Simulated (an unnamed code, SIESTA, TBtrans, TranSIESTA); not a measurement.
# Transport through 2 layers of graphene between Cu(111) leads, 3.35 Å off each face (relaxed at zero bias, lead layers held), part 6 of 6

A study of how the conductance of 2 layers of graphene between Cu(111) leads, 3.35 Å off each face (relaxed at zero bias, lead layers held) changes with the level of theory. The current runs along the third cell vector; the first and last atoms are layers of the leads.

SIESTA 5.4.2, the unnamed code, TranSIESTA 5.4.2 and TBtrans 5.4.2; PBE, numerical atomic orbitals (DZP), PseudoDojo norm-conserving files converted to PSML; other levels are named step by step (the session's first sound run).

So far, transmission at the Fermi level: step 3 (the same cell by plane waves, PBE) 8.0e-4; step 6 (TBtrans, PBE PseudoDojo norm-conserving, case PBE, DZP) 7.2e-4; step 9 (TBtrans, PBE PseudoDojo norm-conserving, case periodic cell) 7.3e-4; step 10 (TBtrans, PBE PseudoDojo norm-conserving, case basis TZP) 7.8e-4; step 11 (TBtrans, PBE PseudoDojo norm-conserving, case basis DZ) 2.3e-4.

In doubt: a PseudoDojo file used here is known to give poor structures and forces, which bears on pressures, cells, forces and phonons.

### Step 14. The junction at zero bias, case mesh cutoff 40 Ry

This step: PBE, numerical atomic orbitals (DZP), PseudoDojo norm-conserving files converted to PSML; open system by non-equilibrium Green functions (TranSIESTA 5.4.2).

System of this step: 2 layers of graphene between Cu(111) leads, 3.35 Å off each face as built, then relaxed. The cell holds 18 atoms: 14 Cu and 4 C. Its edges and angles: a = 2.574 Å, b = 2.574 Å, c = 37.350 Å, α = 90.0°, β = 90.0°, γ = 60.0°. Regions: left electrode layer, 3 atoms (3 Cu); scattering region, 12 atoms (8 Cu and 4 C); right electrode layer, 3 atoms (3 Cu). The structure's axis is c.

Changed here: mesh cutoff 40 Ry. The electrode was run again at this level first.

Input file DEV.fdf:

```
SystemLabel DEV
NumberOfAtoms 18
NumberOfSpecies 2
%block ChemicalSpeciesLabel
  1 29 Cu
  2 6 C
%endblock ChemicalSpeciesLabel
LatticeConstant 1.0 Ang
%block LatticeVectors
  2.573869 0.000000 0.000000
  1.286934 2.229036 0.000000
  0.000000 0.000000 37.350215
%endblock LatticeVectors
AtomicCoordinatesFormat Ang
%block AtomicCoordinatesAndAtomicSpecies
  0.000000 0.000000 1.050777 1
  1.286934 0.743012 3.152332 1
  2.573869 1.486024 5.253887 1
  -0.000037 -0.000002 7.360303 1
  1.286852 0.742957 9.429787 1
  2.572601 1.485295 11.483334 1
  2.573850 1.486004 14.829803 2
  -0.000021 -0.000021 14.826958 2
  1.286950 0.743022 18.312243 2
  2.573885 1.486034 18.313017 2
  1.285355 0.742094 21.666719 1
  2.574244 1.486231 23.714092 1
  0.001858 0.001064 25.777846 1
  1.287611 0.743914 27.872497 1
  2.573875 1.486019 29.985152 1
  0.000000 0.000000 32.096327 1
  1.286934 0.743012 34.197882 1
  2.573869 1.486024 36.299437 1
%endblock AtomicCoordinatesAndAtomicSpecies
XC.Functional GGA
XC.Authors PBE
PAO.BasisSize DZP
PAO.EnergyShift 0.01 Ry
PAO.SplitNorm 0.15
Mesh.Cutoff 40 Ry
ElectronicTemperature 300 K
Spin non-polarized
MaxSCFIterations 100
SCF.MustConverge true
SCF.DM.Tolerance 0.002
SCF.H.Tolerance 0.03 eV
TS.SCF.DM.Tolerance 0.0001
TS.SCF.H.Tolerance 2.205e-04 Ry
SCF.Mixer.Method Pulay
SCF.Mixer.Weight 0.05
SCF.Mixer.History 10
WriteMullikenPop 1
%block kgrid.MonkhorstPack
  10 0 0 0.0
  0 10 0 0.0
  0 0 2 0.0
%endblock kgrid.MonkhorstPack
%block TS.Elecs
  Left
  Right
%endblock TS.Elecs
%block TS.Elec.Left
  HS ELEC.TSHS
  DM-init bulk
  chemical-potential Left
  semi-inf-direction -A3
  electrode-position 1
  bulk true
  Eta 0.0001 eV
  Out-of-core true
  tbt.Out-of-core false
%endblock TS.Elec.Left
%block TS.Elec.Right
  HS ELEC.TSHS
  DM-init bulk
  chemical-potential Right
  semi-inf-direction +A3
  electrode-position end -1
  bulk true
  Eta 0.0001 eV
  Out-of-core true
  tbt.Out-of-core false
%endblock TS.Elec.Right
%block TS.ChemPots
  Left
  Right
%endblock TS.ChemPots
%block TS.ChemPot.Left
  mu V/2
  contour.eq
    begin
      C-Left
      T-Left
    end
%endblock TS.ChemPot.Left
%block TS.Contour.C-Left
  part circle
  from -130.0 eV + V/2 to -10 kT + V/2
  points 40
  method g-legendre
%endblock TS.Contour.C-Left
%block TS.Contour.T-Left
  part tail
  from prev to inf
  points 10
  method g-fermi
%endblock TS.Contour.T-Left
%block TS.ChemPot.Right
  mu -V/2
  contour.eq
    begin
      C-Right
      T-Right
    end
%endblock TS.ChemPot.Right
%block TS.Contour.C-Right
  part circle
  from -130.0 eV - V/2 to -10 kT - V/2
  points 40
  method g-legendre
%endblock TS.Contour.C-Right
%block TS.Contour.T-Right
  part tail
  from prev to inf
  points 10
  method g-fermi
%endblock TS.Contour.T-Right
TS.Elecs.Neglect.Principal true
TS.Contours.Eq.Pole 2.5 eV
%block TS.Contours.nEq
  neq
%endblock TS.Contours.nEq
%block TS.Contour.nEq.neq
  part line
  from -|V|/2 - 5 kT to |V|/2 + 5 kT
  delta 0.02 eV
  method mid-rule
%endblock TS.Contour.nEq.neq
Diag.ParallelOverK true
SaveElectrostaticPotential true
DM.UseSaveDM true
SolutionMethod transiesta
TS.Voltage 0 eV
TS.SCF.dQ.Converge false
TS.Contours.nEq.Eta 0.005 eV
```

Launch:

```sh
$ OMP_NUM_THREADS=1 mpirun -n 8 siesta DEV.fdf > dzp.v0.scf0.out
```

What it wrote:

```text
[set-up: chosen lines alone; mixer, timer, moment and ruler lines and repeats of a warning are left out throughout]
                           *  WELCOME TO SIESTA  *
reinit: Reading from file DEV.fdf
reinit: System Label: DEV
Semicore shell(s) with  8 electrons included in the valence for Cu
# WARNING: This information might be incomplete!
siesta: System type = bulk
initatomlists: Number of atoms, orbitals, and projectors:     18   318   284
redata: Spin configuration                          = none
redata: Mesh Cutoff                                 =    40.0000 Ry
redata: Max. number of SCF Iter                     =      100
Total number of electrons:   282.000000
siesta: k-grid: Number of k-points = 116
Electrode: Left has very few k-points in the semi-infinite direction, at least 20 is recommended.
ts: Voltage                                         =    0.0000 Volts
ts: Electronic temperature                          =  300.000000 K
ts: Solution method                                 =    BTD
ts:           >> Electrodes <<
ts: >> Left
ts:   Semi-infinite direction for electrode         = negative wrt. E3
ts:   Chemical shift                                =    0.000000 eV
ts:   Electronic temperature                        =  300.000000 K
ts:   Bulk H, S in electrode region                 =    T
ts: >> Right
ts:   Semi-infinite direction for electrode         = positive wrt. E3
ts:   Chemical shift                                =    0.000000 eV
ts:   Electronic temperature                        =  300.000000 K
ts:   Bulk H, S in electrode region                 =    T
ts:            >> Residual contour <<
ts:    Number of poles                              =   16
ts:          >> Equilibrium contour <<
 Left principal cell is perfect!
 Right principal cell is perfect!
Attempting to read DM, EDM from TSDE file... Failed...
Attempting to read DM from file... Failed...
transiesta: Initialization run using siesta
InitMesh: MESH = 10 x 10 x 144 = 14400
InitMesh: Mesh cutoff (required, used) =    40.000    41.081 Ry
[...]
iscf     Eharris(eV)        E_KS(eV)     FreeEng(eV)     dDmax    Ef(eV) dHmax(eV)
   scf:    1   -61854.575937   -69251.318093   -69251.351583  5.975033  3.994602964.748135
   scf:    2   326523.559639    50159.476208    50159.464859 26.702899 18.280987**********
   scf:    3   -61383.141359   -69207.032302   -69207.055479 25.911894  2.475333589.406324
   scf:    4   -63468.604427   -70331.791192   -70331.812252  2.443253  3.657274650.110488
   scf:    5   -71379.342548   -72453.201146   -72453.232370  1.761521  3.660168290.307243
   scf:    6   -71729.813698   -72340.786888   -72340.807102  1.675648  3.239836412.376180
   scf:    7   -71893.763928   -72188.427726   -72188.447082  1.064057  2.854217553.807579
   scf:    8   -72934.115229   -72726.062518   -72726.093154  0.872106  1.535109165.961145
   scf:    9   -72856.702650   -72811.768575   -72811.792058  0.380912  0.682739 62.487422
   scf:   10   -72879.375252   -72860.258397   -72860.274028  0.562727 -0.185571 59.334257
   scf:   11   -72824.893253   -72863.965489   -72863.980329  0.516802 -1.171650 82.599322
   scf:   12   -72898.917928   -72887.376709   -72887.400672  0.320266 -1.401542 53.793616
[... 58 further cycles ...]
ts-scf:   37   -81633.239968   -81633.417859   -81633.417859  0.004291 -2.473008  0.333425
ts-q:         D        E1        C1        E2        C2         dQ
ts-q:   168.223    57.441    -0.363    57.441    -0.314 -0.126E-01
ts-scf:   38   -81633.700318   -81633.552253   -81633.552253  0.007589 -2.473008  0.677003
ts-q:   168.225    57.441    -0.381    57.441    -0.312 -0.258E-01
ts-scf:   39   -81633.121786   -81633.350731   -81633.350731  0.007212 -2.473008  0.389532
ts-q:   168.225    57.441    -0.376    57.441    -0.312 -0.223E-01
ts-scf:   40   -81633.358689   -81633.352577   -81633.352577  0.002277 -2.473008  0.116995
ts-q:   168.225    57.441    -0.377    57.441    -0.312 -0.230E-01
ts-scf:   41   -81633.299522   -81633.326513   -81633.326513  0.000481 -2.473008  0.157643
ts-q:   168.225    57.441    -0.377    57.441    -0.312 -0.228E-01
ts-scf:   42   -81633.331308   -81633.328760   -81633.328760  0.000536 -2.473008  0.111220
ts-q:   168.224    57.441    -0.374    57.441    -0.312 -0.209E-01
ts-scf:   43   -81633.444203   -81633.385209   -81633.385209  0.001627 -2.473008  0.024626
ts-q:   168.224    57.441    -0.375    57.441    -0.312 -0.211E-01
ts-scf:   44   -81633.391938   -81633.388744   -81633.388744  0.000238 -2.473008  0.011222
ts-q:   168.224    57.441    -0.375    57.441    -0.312 -0.211E-01
ts-scf:   45   -81633.392545   -81633.390621   -81633.390621  0.000420 -2.473008  0.016845
ts-q:   168.224    57.441    -0.375    57.441    -0.312 -0.212E-01
ts-scf:   46   -81633.388973   -81633.389835   -81633.389835  0.000162 -2.473008  0.003397
ts-q:   168.224    57.441    -0.375    57.441    -0.312 -0.211E-01
ts-scf:   47   -81633.387110   -81633.388466   -81633.388466  0.000127 -2.473008  0.003124
ts-q:   168.225    57.441    -0.375    57.441    -0.312 -0.212E-01
ts-scf:   48   -81633.385506   -81633.386995   -81633.386995  0.000059 -2.473008  0.001950
SCF Convergence by DM+H criterion
max |DM_out - DM_in|         :     0.0000586376
max |H_out - H_in|      (eV) :     0.0019503411
     Q(TS) - Q(dev)          :    -0.0211557038
SCF cycle converged after 48 iterations
[...]
siesta: E_KS(eV) =           -72891.1134
[...]
Max  193.752066    constrained
[...]
Max   73.557569    constrained
[...]
transiesta: Charge distribution, target =    282.00000
Total charge                  [Q]  :    281.97884
Device                        [D]  :    168.22455
Left                          [E1] :    57.44136
Left                 / device [C1] :    -0.37490
Right                         [E2] :    57.44136
Right                / device [C2] :    -0.31215
Other                         [O]  :     -0.44136
Excess charge                [dQ]  : -2.11557E-02
[...]
siesta: Final energy (eV):
siesta:  Band Struct. =  -10775.198442
siesta:       Kinetic =   33379.140118
siesta:       Hartree =  116573.829685
siesta:         Edftu =       0.000000
siesta:       Eso     =       0.000000
siesta:    Ext. field =       0.000000
siesta:         Exch. =   -8616.226774
siesta:         Corr. =    -470.059916
siesta:     Bulk bias =       0.000000
siesta:   Exch.-corr. =   -9086.286690
siesta:  Ion-electron = -267889.035993
siesta:       Ion-ion =   54131.239478
siesta:       Ekinion =       0.000000
siesta: D3 dispersion =       0.000000
siesta:         Total =  -72891.113402
ts:         E-dN  =       0.000000
ts:     Band Stru =   -6341.253953
ts:       Kinetic =   19181.465018
ts:      Ion-elec = -262433.634486
ts:         Total =  -81633.386995
siesta:         Fermi =      -2.473008
siesta: Atomic forces (eV/Ang):
siesta:      1    0.002654    0.001515  -62.652516
siesta:      2    0.218162    0.126109 -151.423334
siesta:      3   -0.184675   -0.107083 -177.955140
siesta:      4    0.044668    0.011406  -18.642195
siesta:      5   -0.214450   -0.127041  -12.234051
siesta:      6   -0.665000   -0.382427  -73.557569
siesta:      7   -0.018329   -0.010521    0.452658
siesta:      8    0.021126    0.012143    0.452178
siesta:      9   -0.023195   -0.013393   -0.293807
siesta:     10    0.022900    0.013215   -0.425232
siesta:     11   -0.964111   -0.558980    2.292308
siesta:     12    0.463052    0.263651    8.190640
siesta:     13   -1.391625   -0.797130  -23.599975
siesta:     14   -0.051194    0.171364    6.061617
siesta:     15    0.267032    0.150087   -6.326205
siesta:     16   -0.007954   -0.004605  193.752066
siesta:     17    0.227758    0.131640  151.643087
siesta:     18   -0.254825   -0.147256   57.483421
siesta: ----------------------------------------
siesta:    Tot   -2.508005   -1.267305 -106.782049
[...]
WARNING: BASIS_ENTHALPY and BASIS_HARRIS_ENTHALPY files are deprecated. They will be removed in future releases.
[...]
Mulliken Atomic Populations:
Atom #   charge [q] valence [e]  Species
     1     0.001216   18.998784  Cu
     2     0.012953   18.987047  Cu
     3    -0.047395   19.047395  Cu
     4     0.188185   18.811815  Cu
     5    -0.102686   19.102686  Cu
     6    -0.061786   19.061786  Cu
     7     0.001094    3.998906  C
     8     0.007441    3.992559  C
     9     0.002463    3.997537  C
    10     0.017379    3.982621  C
    11     0.072980   18.927020  Cu
    12     0.033044   18.966956  Cu
    13    -0.014214   19.014214  Cu
    14    -0.145490   19.145490  Cu
    15     0.120573   18.879427  Cu
    16    -0.077835   19.077835  Cu
    17     0.013841   18.986159  Cu
    18    -0.000608   19.000608  Cu
--------------------
 Total     0.021156
[...]
Job completed
Job completed
```

The run finished; it serves as a test, and its numbers are not taken as the result.

Side by side:

```
                            quantity  this run  sound run  difference
excess charge of the open region (e)   -0.0212   -0.00491     -0.0163
```

One result that differs is the excess charge of the open region, -0.0212 e against -0.00491 e.

### Step 15. Transmission at zero bias, case mesh cutoff 40 Ry

This step: PBE, numerical atomic orbitals (DZP), PseudoDojo norm-conserving files converted to PSML; open system by non-equilibrium Green functions (TBtrans 5.4.2).

Input file TBT.fdf:

```
TS.Voltage 0 eV
%block TBT.k
  20 0 0 0.0
  0 20 0 0.0
  0 0 1 0.0
%endblock TBT.k
%block TBT.Contour.line
  from -1.02 eV to 1.02 eV
  delta 0.04 eV
  method mid-rule
%endblock TBT.Contour.line
TBT.T.Bulk true
TBT.DOS.Gf true
TBT.T.Eig 0
TBT.Elecs.Eta 0.0001 eV
%include DEV.fdf
```

Launch:

```sh
$ OMP_NUM_THREADS=1 mpirun -n 8 tbtrans TBT.fdf > dzp.v0.tbt0.out
```

What it wrote:

```text
[set-up: chosen lines alone; mixer, timer, moment and ruler lines and repeats of a warning are left out throughout]
                           *  WELCOME TO TBtrans  *
reinit: Reading from file TBT.fdf
reinit: System Label: DEV
tbt: Number of transport k-points = 202
tbt: Electronic temperature (reference)             =  300.0000 K
tbt: No applied bias
tbt:           >> Electrodes <<
tbt: >> Left
tbt:   Chemical shift                               =    0.000000 eV
tbt:   Electronic temperature                       =  300.000000 K
tbt:   Electrode self-energy imaginary Eta          =  0.1000E-03 eV
tbt: >> Right
tbt:   Chemical shift                               =    0.000000 eV
tbt:   Electronic temperature                       =  300.000000 K
tbt:   Electrode self-energy imaginary Eta          =  0.1000E-03 eV
ts:              >> TBtrans contour <<
 Left principal cell is perfect!
 Right principal cell is perfect!
Region (12): [A]-device
  [ 4 -- 15 ]
  [ 1 -- 3 ]
  [ 4 -- 6 ]
  [ 16 -- 18 ]
  [ 13 -- 15 ]
Region (6): [TRI] device region
tbt: Estimated file size of DEV.TBT.nc: 12.626 MB
[...]
Currents (ensure entire Fermi function window):
Left -> Right, V [V] / I [A]:  0.00000     V /  0.00000     A
Left -> Right, V [V] / P [W]:  0.00000     V /  0.00000     W
```

Hardware: 8 MPI ranks.

The run finished; it serves as a test, and its numbers are not taken as the result.

The two runs compared:

```
                       quantity  this run  sound run  difference
transmission at the Fermi level  3.407e-4   7.234e-4     -3.8e-4
      open channels of the lead   0.87197    0.80223      0.0697
               conductance (G₀)  2.142e-4   7.234e-4     -5.1e-4
    conductance per area (S/m²)  2.893e11   9.770e11     -6.9e11
```

The two runs differ clearly in the conductance: 2.1e-4 G₀ against 7.2e-4 G₀.

### Step 16. What came out

```yaml
conductance_pbe_dzp: 7.2e-4 G₀
conductance_basis_szp: 3.3e-4 G₀
conductance_periodic_cell: 7.3e-4 G₀
conductance_basis_tzp: 7.8e-4 G₀
conductance_basis_dz: 2.3e-4 G₀
largest_force_component_left_on_a_free_atom_in_the_relaxation_shown_at_its_settings: 0.0492 eV/Å
```

What this shows: The conductance is 7.2e-4 G0 by PBE, DZP and spans 2.3e-4 (basis DZ) to 7.8e-4 G0 (basis TZP) over the 5 levels of the ladder counted here; side tests aren't counted. So the choice decides the result. In the case PBE, DZP the junction passes 0.090 % of what the lead's channels allow, which is tunnelling. Plane waves give T(E_F) = 8.0e-4 against 7.2e-4 by PBE, DZP, in good agreement. The transverse mesh and the energy step were not refined, so the conductance is not shown to be converged. TranSIESTA warns that the electrodes have fewer than the 20 k-points along the current that it recommends. The plane-wave run warns that its end layers differ from a bulk lead by over 25 meV. No dispersion term is used, so the spacings between layers rest largely on the typed start and the fixed cell length. Of the session's 21 records, 7 are not shown: repeated electrode runs and relaxations, cycles of the same form as earlier ones, some side tests of settings, or summaries that rest on unsound runs.

[Logs are printed without paths, hosts, clocks, repeated set-up lines and the standing remarks that a program may print on its own settings, such as how far it seeks lower states.]

[Hosts, paths, dates, database ids (printed as entryN), source tags and the programs' standing remarks are cut or masked in the printed files.]

[The hand estimate by Mott's formula is printed only where it lies within 25 % of the full integral.]
